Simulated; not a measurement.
# Preparing MgF2 (P4_2/mnm) as a host crystal

Aim: the runs on the perfect crystal MgF2 (P4_2/mnm) that a defect calculation needs first.

Main program and level: unnamed code; plane-wave PAW DFT, PBEsol; relaxation of the defect-free supercell from random displacements, a test of the host's stability.

## 1. Starting point

The cell holds 48 atoms: 16 Mg and 32 F. Cell: a = 11.116 Å, b = 11.116 Å, c = 6.560 Å, α = 53.8°, β = 53.8°, γ = 72.3°.

## 2. Defect free supercell relaxed from displaced atoms

The input displaces the atoms at random before the relaxation, so that it can leave a symmetric saddle if there is one.

File pristine.rattled/input.yaml:

```yaml
crystal:
  lattice:
    - [0.0, 9.277031, 6.1247016]
    - [9.277031, 0.0, 6.1247016]
    - [4.6385155, 4.6385155, 0.0]
  atoms:
    - { symbol: Mg, position: [0.0, 0.0, 0.0] }
    - { symbol: Mg, position: [0.25, 0.25, 0.5] }
    - { symbol: Mg, position: [0.125, 0.125, 0.25] }
    - { symbol: Mg, position: [0.375, 0.375, 0.75] }
    - { symbol: F, position: [0.0, 0.0, 0.3033804] }
    - { symbol: F, position: [0.25, 0.25, 0.8033804] }
    - { symbol: F, position: [0.0, 0.0, 0.6966196] }
    - { symbol: F, position: [0.25, 0.25, 0.1966196] }
    - { symbol: F, position: [0.0266902, 0.2233098, 0.75] }
    - { symbol: F, position: [0.2766902, 0.4733098, 0.25] }
    - { symbol: F, position: [0.2233098, 0.0266902, 0.75] }
    - { symbol: F, position: [0.4733098, 0.2766902, 0.25] }
    - { symbol: Mg, position: [0.0, 0.5, 0.0] }
    - { symbol: Mg, position: [0.25, 0.75, 0.5] }
    - { symbol: Mg, position: [0.125, 0.625, 0.25] }
    - { symbol: Mg, position: [0.375, 0.875, 0.75] }
    - { symbol: F, position: [0.0, 0.5, 0.3033804] }
    - { symbol: F, position: [0.25, 0.75, 0.8033804] }
    - { symbol: F, position: [0.0, 0.5, 0.6966196] }
    - { symbol: F, position: [0.25, 0.75, 0.1966196] }
    - { symbol: F, position: [0.0266902, 0.7233098, 0.75] }
    - { symbol: F, position: [0.2766902, 0.9733098, 0.25] }
    - { symbol: F, position: [0.2233098, 0.5266902, 0.75] }
    - { symbol: F, position: [0.4733098, 0.7766902, 0.25] }
    - { symbol: Mg, position: [0.5, 0.0, 0.0] }
    - { symbol: Mg, position: [0.75, 0.25, 0.5] }
    - { symbol: Mg, position: [0.625, 0.125, 0.25] }
    - { symbol: Mg, position: [0.875, 0.375, 0.75] }
    - { symbol: F, position: [0.5, 0.0, 0.3033804] }
    - { symbol: F, position: [0.75, 0.25, 0.8033804] }
    - { symbol: F, position: [0.5, 0.0, 0.6966196] }
    - { symbol: F, position: [0.75, 0.25, 0.1966196] }
    - { symbol: F, position: [0.5266902, 0.2233098, 0.75] }
    - { symbol: F, position: [0.7766902, 0.4733098, 0.25] }
    - { symbol: F, position: [0.7233098, 0.0266902, 0.75] }
    - { symbol: F, position: [0.9733098, 0.2766902, 0.25] }
    - { symbol: Mg, position: [0.5, 0.5, 0.0] }
    - { symbol: Mg, position: [0.75, 0.75, 0.5] }
    - { symbol: Mg, position: [0.625, 0.625, 0.25] }
    - { symbol: Mg, position: [0.875, 0.875, 0.75] }
    - { symbol: F, position: [0.5, 0.5, 0.3033804] }
    - { symbol: F, position: [0.75, 0.75, 0.8033804] }
    - { symbol: F, position: [0.5, 0.5, 0.6966196] }
    - { symbol: F, position: [0.75, 0.75, 0.1966196] }
    - { symbol: F, position: [0.5266902, 0.7233098, 0.75] }
    - { symbol: F, position: [0.7766902, 0.9733098, 0.25] }
    - { symbol: F, position: [0.7233098, 0.5266902, 0.75] }
    - { symbol: F, position: [0.9733098, 0.7766902, 0.25] }
basis:
  ecutwfc: 420
  xc_grid: 2
hamiltonian:
  xc: pbesol
kpoints:
  mp_grid: { grid: [1, 1, 1] }
scf:
  occupations: { method: fermi_dirac, width: 0.01 }
  max_iter: 80
output:
  forces: true
relax:
  f_tol: 0.01
  max_steps: 120
  random_displacement: { amplitude: 0.08, seed: 57 }
checkpoint:
  write: "../pristine.rattled.run"
  compress: false
  write_wavefunctions: false
  write_every: 100000
```

Run with:

```sh
$ dft run input.yaml --threads 4 --pin off --max-ram 7536MiB --backend cpu --events-out ev --progress --plain --runs-dir out
```

Numbers of over 12 decimals in the logs are rounded to 6 here.

Output:

```text
[... repeated set-up lines and file paths are left out, and long positions are rounded to six places ...]
Engine: dft, aarch64-unknown-linux-gnu
Pseudopotentials: kind: paw
Pseudopotential: Mg, paw, valence charge 10, recommended cutoff 420 eV (normal), Mg.paw
Pseudopotential: F, paw, valence charge 7, recommended cutoff 420 eV (normal), F.paw
Functional definition: PBEsol
  exchange = pbesol_x
  correlation = pbesol_c
Crystal: 48 atoms, lattice volume = 527.112 Å³
Basis set: ecut = 420 eV, 10285 PW (Γ), exchange–correlation on 150×150×90 points (8 copies of the dense FFT grid, shifted against one another)
Bands: 240, of which v1, the nominal top of the filled ones, is band 192 counted from 1 (191 counted from 0)
Symmetry: 1 space group operations
k-points: 1
Non-local potential: Mg, projectors of the file, l = 0: 3, l = 1: 2, l = 2: 1
Non-local potential: F, projectors of the file, l = 0: 2, l = 1: 2, l = 2: 1
PAW form: soft (Blöchl's): semilocal exchange-correlation on the pseudo side does not see the compensation charge
PAW frozen core: Mg, regenerated for the run's functional, and the local potential with it (the file was generated under x = pbe(κ = 0.804, μ = 0.219515), c = pbe(β = 0.066725))
PAW frozen core: F, regenerated for the run's functional, and the local potential with it (the file was generated under x = pbe(κ = 0.804, μ = 0.219515), c = pbe(β = 0.066725))
PAW one-centre angular grid: Mg, 110 points (default); XC on 64 Gauss nodes
PAW one-centre angular grid: F, 110 points (default); XC on 64 Gauss nodes
Initial density: superposition of atomic densities (neutral atoms: chi_scale 0, normalization atom), corrected by the library's trained network
Initial wavefunctions: pseudopotential atomic-orbital guess
Functional: x = pbesol(κ = 0.804, μ = 0.123457), c = pbesol(β = 0.046)
SCF iter   1: F=—  HF=-56285.789207 eV  |F-HF|=—  |Δ(HF+E_count)|=         —  Δρ=1.39e-2  dr2=5.99e-1  ethr=1.77e-3  ⟨swp⟩=6.0  Hψ=1024  notcnv=0  defer=5
preconditioner: auto → Resta (q_TF=auto, 2.588 Å⁻¹)  ε∞=2.8  [insulator: Δε(μ)=6.479 eV  Ē_g=19.182 eV  σ=0.010 eV  W_gap=1.00  n_scr=156 (ndim 8)  ℏωp=25.9 eV  f_vac=0.095  D(μ)=0.00/eV (n_scr^D=0)  ε∞_Penn≈2.8]
SCF iter   2: F=—  HF=-56285.599781 eV  |F-HF|=—  |Δ(HF+E_count)|=   1.89e-1  Δρ=1.81e-3  dr2=5.59e-3  ethr=1.56e-4  ⟨swp⟩=2.0  Hψ=384  notcnv=0  defer=43
SCF iter   3: F=—  HF=-56285.599405 eV  |F-HF|=—  |Δ(HF+E_count)|=   3.76e-4  Δρ=7.44e-4  dr2=1.85e-3  ethr=1.46e-6  ⟨swp⟩=2.0  Hψ=378  notcnv=0  defer=43
SCF iter   4: F=—  HF=-56285.600126 eV  |F-HF|=—  |Δ(HF+E_count)|=   7.21e-4  Δρ=2.77e-4  dr2=2.47e-4  ethr=4.82e-7  ⟨swp⟩=3.0  Hψ=377  notcnv=0  defer=43
SCF iter   5: F=—  HF=-56285.600181 eV  |F-HF|=—  |Δ(HF+E_count)|=   5.49e-5  Δρ=7.72e-5  dr2=2.12e-5  ethr=6.43e-8  ⟨swp⟩=2.0  Hψ=354  notcnv=0  defer=43
SCF iter   6: F=-56285.600183 eV  HF=-56285.600182 eV  |F-HF|=7.42e-7  |Δ(HF+E_count)|=   6.90e-7  Δρ=1.73e-5  dr2=1.65e-6  ethr=6.51e-10  ⟨swp⟩=4.0  Hψ=756  notcnv=0
SCF 1 converged in 6 iterations: F = -56285.600183 eV  dr2 = 1.65e-6
  greatest PAW one-centre occupation: 1.000 electrons in one spin orbital (limit 2), on the Mg atom at site 14 (counted from 0), in its partial waves of l = 0
relax step   1: F+E_penalty+E_count = -56285.60018251 eV  Δ(F+E_penalty+E_count) = +0.000e0 eV  max|allowed force component| = 1.141e0 eV/Å  Δτ_max = 0.0000 Å  (6 SCF iters, dr2 threshold 2.50e-6 eV, accepted)
[... the SCF cycles and remarks between the steps are left out from here to the last step ...]
relax step   2: F+E_penalty+E_count = -56286.21870945 eV  Δ(F+E_penalty+E_count) = -6.185e-1 eV  max|allowed force component| = 9.683e-1 eV/Å  Δτ_max = 0.0675 Å  (5 SCF iters, dr2 threshold 8.13e-5 eV, accepted)
relax step   3: F+E_penalty+E_count = -56286.76308531 eV  Δ(F+E_penalty+E_count) = -5.444e-1 eV  max|allowed force component| = 2.217e-2 eV/Å  Δτ_max = 0.0734 Å  (6 SCF iters, dr2 threshold 5.86e-5 eV, accepted)
relax step   4: F+E_penalty+E_count = -56286.76308763 eV  Δ(F+E_penalty+E_count) = -2.321e-6 eV  max|allowed force component| = 2.218e-2 eV/Å  Δτ_max = 0.0000 Å  (4 SCF iters, accepted)
relax step   5: F+E_penalty+E_count = -56286.74291878 eV  Δ(F+E_penalty+E_count) = +2.017e-2 eV  max|allowed force component| = 1.475e-1 eV/Å  Δτ_max = 0.0219 Å  (6 SCF iters, rejected (line search))
SCF iter   1: F=—  HF=-56286.765631 eV  |F-HF|=—  |Δ(HF+E_count)|=         —  Δρ=2.01e-3  dr2=8.37e-3  ethr=2.64e-5  ⟨swp⟩=3.0  Hψ=415  notcnv=0  defer=43
SCF iter   2: F=—  HF=-56286.764156 eV  |F-HF|=—  |Δ(HF+E_count)|=   1.47e-3  Δρ=1.06e-3  dr2=2.45e-3  ethr=2.18e-6  ⟨swp⟩=2.0  Hψ=279  notcnv=0  defer=43
SCF iter   3: F=—  HF=-56286.763716 eV  |F-HF|=—  |Δ(HF+E_count)|=   4.41e-4  Δρ=1.77e-4  dr2=9.30e-5  ethr=6.37e-7  ⟨swp⟩=2.0  Hψ=378  notcnv=0  defer=43
SCF iter   4: F=—  HF=-56286.763866 eV  |F-HF|=—  |Δ(HF+E_count)|=   1.50e-4  Δρ=5.56e-5  dr2=8.58e-6  ethr=2.42e-8  ⟨swp⟩=2.0  Hψ=325  notcnv=0  defer=43
SCF iter   5: F=—  HF=-56286.763867 eV  |F-HF|=—  |Δ(HF+E_count)|=   8.20e-7  Δρ=1.19e-5  dr2=5.01e-7  ethr=2.23e-9  ⟨swp⟩=2.0  Hψ=324  notcnv=0  defer=43
SCF iter   6: F=-56286.763867 eV  HF=-56286.763867 eV  |F-HF|=1.43e-9  |Δ(HF+E_count)|=   6.93e-8  Δρ=2.97e-6  dr2=3.51e-8  ethr=2.60e-11  ⟨swp⟩=4.0  Hψ=749  notcnv=0
SCF 6 converged in 6 iterations: F = -56286.763867 eV  dr2 = 3.51e-8
relax step   6: F+E_penalty+E_count = -56286.76386678 eV  Δ(F+E_penalty+E_count) = -7.791e-4 eV  max|allowed force component| = 7.787e-3 eV/Å  Δτ_max = 0.0050 Å  (6 SCF iters, accepted)
SCF converged after 6 iterations
Free energy (F): -56286.763867 eV
Harris-Foulkes:  -56286.763867 eV  (|F-HF|=1.43e-9)
Internal energy: -56286.763867 eV  (E = F + TS)
E sigma→0 (E₀):  -56286.763867 eV
Fermi energy:    5.711933 eV
--- Per-component energies (eV) ---
  E_band       = -6575.275306
  E_kinetic    = 7873.302527
  E_local      = -42559.871763  (includes V_loc(G=0)·N_el)
  E_nonlocal   = 3893.674781
  E_hartree    = 15312.152139
  E_xc         = -2997.286764
  E_vxc        = -3869.934726  (∫ρ·V_xc dr)
  E_paw        = -10702.698195  (= ΣΔE_a)
  E_vpaw       = -2536.807755  (= ΣTr[D̂ρ^β])
  E_aug_tail   = 0.066015  (compensation charges beyond the density's cutoff)
  E_ewald      = -27108.402568
  E_core_change = 2.299961  (= ΣΔE_core)
  E_smearing   = -0.000000  (= −TS)
  E_closure    = -0.000000  (closes the sum)
  Σ components = -56286.763867   (vs F -56286.763867, Δ=0.00e0)
--- Forces (eV/Å), atoms counted from 1 ---
  atom   1  Mg     0.00603091    -0.00256573     0.00266807
  atom   2  Mg     0.00235894     0.00120586    -0.00002792
  atom   3  Mg     0.00151186     0.00406269     0.00174152
  atom   4  Mg    -0.00762006    -0.00138345    -0.00357722
  atom   5  F      0.00099830     0.00082608     0.00015127
  atom   6  F      0.00201735     0.00363257    -0.00084700
  atom   7  F     -0.00153124    -0.00330021    -0.00112161
  atom   8  F     -0.00353904    -0.00383008     0.00226628
  atom   9  F     -0.00080411     0.00027981     0.00072316
  atom  10  F      0.00169442    -0.00145560    -0.00201204
  atom  11  F     -0.00204400    -0.00109841    -0.00279637
  atom  12  F     -0.00176539     0.00130236    -0.00005039
  atom  13  Mg     0.00375043     0.00281179     0.00270656
  atom  14  Mg     0.00054953     0.00686858    -0.00007285
  atom  15  Mg     0.00419467     0.00096702     0.00243439
  atom  16  Mg     0.00253148     0.00573280     0.00273781
  atom  17  F      0.00065569     0.00287510    -0.00054670
  atom  18  F      0.00036309     0.00333300    -0.00182091
  atom  19  F     -0.00459770    -0.00361291     0.00036532
  atom  20  F     -0.00428274    -0.00778930    -0.00037503
  atom  21  F      0.00259587    -0.00108048     0.00124860
  atom  22  F      0.00038654    -0.00036943    -0.00050004
  atom  23  F     -0.00158961    -0.00035529    -0.00015970
  atom  24  F     -0.00129993    -0.00115482    -0.00004261
  atom  25  Mg     0.00379701    -0.00041649     0.00054993
  atom  26  Mg    -0.00332461     0.00574921     0.00201409
  atom  27  Mg     0.00428872    -0.00185007    -0.00099561
  atom  28  Mg     0.00318788    -0.00417661     0.00014941
  atom  29  F      0.00048929     0.00136307    -0.00074789
  atom  30  F      0.00273350     0.00262851     0.00034924
  atom  31  F     -0.00348177    -0.00404478    -0.00119192
  atom  32  F     -0.00443505    -0.00163227     0.00051966
  atom  33  F      0.00322968    -0.00199224     0.00015878
  atom  34  F      0.00207342    -0.00200801    -0.00392480
  atom  35  F      0.00069766    -0.00238194    -0.00251221
  atom  36  F     -0.00114838    -0.00052986     0.00000172
  atom  37  Mg    -0.00554808    -0.00445255     0.00069848
  atom  38  Mg     0.00342405    -0.00009848    -0.00018511
  atom  39  Mg    -0.00445390     0.00079569    -0.00105584
  atom  40  Mg    -0.00375094     0.00358363     0.00254174
  atom  41  F      0.00456493     0.00277957     0.00241357
  atom  42  F      0.00132102     0.00172629     0.00157338
  atom  43  F      0.00374935    -0.00012847    -0.00025188
  atom  44  F     -0.00126117    -0.00161570    -0.00230012
  atom  45  F      0.00052619    -0.00068018     0.00150541
  atom  46  F     -0.00053660    -0.00013431     0.00058875
  atom  47  F     -0.00176263    -0.00027248    -0.00053855
  atom  48  F     -0.00505232     0.00177603    -0.00258099
  max |Σ_I F_I| component: 1.28e-4 eV/Å
--- Relaxed structure (6 steps of the walk, 5 accepted, 0 SCFs on fresh bases) ---
  F+E_penalty+E_count = -56286.76386678 eV   max|allowed force component| = 7.787e-3 eV/Å
  atoms:
    - { symbol: Mg, position: [0.000791, 0.000871, -0.000928] }
    - { symbol: Mg, position: [0.250680, 0.251025, 0.499153] }
    - { symbol: Mg, position: [0.125583, 0.126073, 0.248967] }
    - { symbol: Mg, position: [0.375592, 0.376108, 0.749483] }
    - { symbol: F, position: [0.000588, 0.001040, 0.302498] }
    - { symbol: F, position: [0.250534, 0.251327, 0.802356] }
    - { symbol: F, position: [0.000865, 0.000870, 0.695692] }
    - { symbol: F, position: [0.250571, 0.250900, 0.196086] }
    - { symbol: F, position: [0.027495, 0.224074, 0.749195] }
    - { symbol: F, position: [0.277610, 0.474194, 0.248733] }
    - { symbol: F, position: [0.223933, 0.027903, 0.749362] }
    - { symbol: F, position: [0.473819, 0.277799, 0.249348] }
    - { symbol: Mg, position: [0.000656, 0.500980, -0.000935] }
    - { symbol: Mg, position: [0.250497, 0.751173, 0.498978] }
    - { symbol: Mg, position: [0.125700, 0.625946, 0.249005] }
    - { symbol: Mg, position: [0.375674, 0.875984, 0.748995] }
    - { symbol: F, position: [0.000562, 0.501072, 0.302490] }
    - { symbol: F, position: [0.250427, 0.751291, 0.802352] }
    - { symbol: F, position: [0.000833, 0.500877, 0.695725] }
    - { symbol: F, position: [0.250822, 0.750840, 0.195767] }
    - { symbol: F, position: [0.027391, 0.724143, 0.748951] }
    - { symbol: F, position: [0.277526, 0.974284, 0.248678] }
    - { symbol: F, position: [0.223808, 0.527971, 0.749433] }
    - { symbol: F, position: [0.473717, 0.777845, 0.249587] }
    - { symbol: Mg, position: [0.500709, 0.000970, -0.000957] }
    - { symbol: Mg, position: [0.750467, 0.251190, 0.499123] }
    - { symbol: Mg, position: [0.625743, 0.125947, 0.249054] }
    - { symbol: Mg, position: [0.875733, 0.375920, 0.749180] }
    - { symbol: F, position: [0.500635, 0.001070, 0.302416] }
    - { symbol: F, position: [0.750594, 0.251106, 0.802433] }
    - { symbol: F, position: [0.500849, 0.000845, 0.695741] }
    - { symbol: F, position: [0.750607, 0.251025, 0.195841] }
    - { symbol: F, position: [0.527401, 0.224130, 0.749186] }
    - { symbol: F, position: [0.777557, 0.474312, 0.248797] }
    - { symbol: F, position: [0.723876, 0.027979, 0.749141] }
    - { symbol: F, position: [0.973693, 0.277850, 0.249377] }
    - { symbol: Mg, position: [0.500748, 0.500935, -0.000574] }
    - { symbol: Mg, position: [0.750684, 0.750981, 0.499179] }
    - { symbol: Mg, position: [0.625600, 0.626095, 0.249292] }
    - { symbol: Mg, position: [0.875569, 0.876084, 0.749122] }
    - { symbol: F, position: [0.500569, 0.501008, 0.302764] }
    - { symbol: F, position: [0.750410, 0.751149, 0.802657] }
    - { symbol: F, position: [0.500905, 0.500848, 0.695844] }
    - { symbol: F, position: [0.750753, 0.751051, 0.195713] }
    - { symbol: F, position: [0.527488, 0.724083, 0.749062] }
    - { symbol: F, position: [0.777587, 0.974153, 0.248938] }
    - { symbol: F, position: [0.723901, 0.527855, 0.749372] }
    - { symbol: F, position: [0.973834, 0.777830, 0.249458] }
```

It took 92 s on 4 threads of Arm Neoverse N1, shared host; peak memory 0.68 GiB.

Relaxation path:

```tsv
step	energy less that of the first step (eV)	largest force component (eV/Å)
1	0.0000	1.1406
2	-0.6185	0.9683
3	-1.1629	0.0222
4	-1.1629	0.0222
5	-1.1427	0.1475
6	-1.1637	0.0078
```

Relaxation step 5 was tried and not accepted.

The relaxation ends 24 meV an atom lower than the displaced start, with a largest force component of 0.0078 eV/Å.

## 3. What came out

```
symmetric supercell less the displaced and relaxed one : 0.000 eV
```

**Reading.** The energy fell by 1.164 eV from the randomly displaced start; the atoms end within 0.005 Å of the sites as typed, once the mean shift is taken out. The displaced cell ends within 0.01 eV of the symmetric one, so no lower structure shows in this supercell. All at zero temperature.

[Logs are printed without paths, hosts, clocks, repeated set-up lines and the standing remarks that a program may print on its own settings, such as how far it seeks lower states.]

[Hosts, paths, dates, database ids (printed as entryN), source tags and the programs' standing remarks are cut or masked in the printed files.]

[Runs of the host that timed out are not shown.]

[For some hosts the program warned that the k-mesh of the response run may be too coarse for force constants and the static dielectric constant; such warnings are not always shown.]
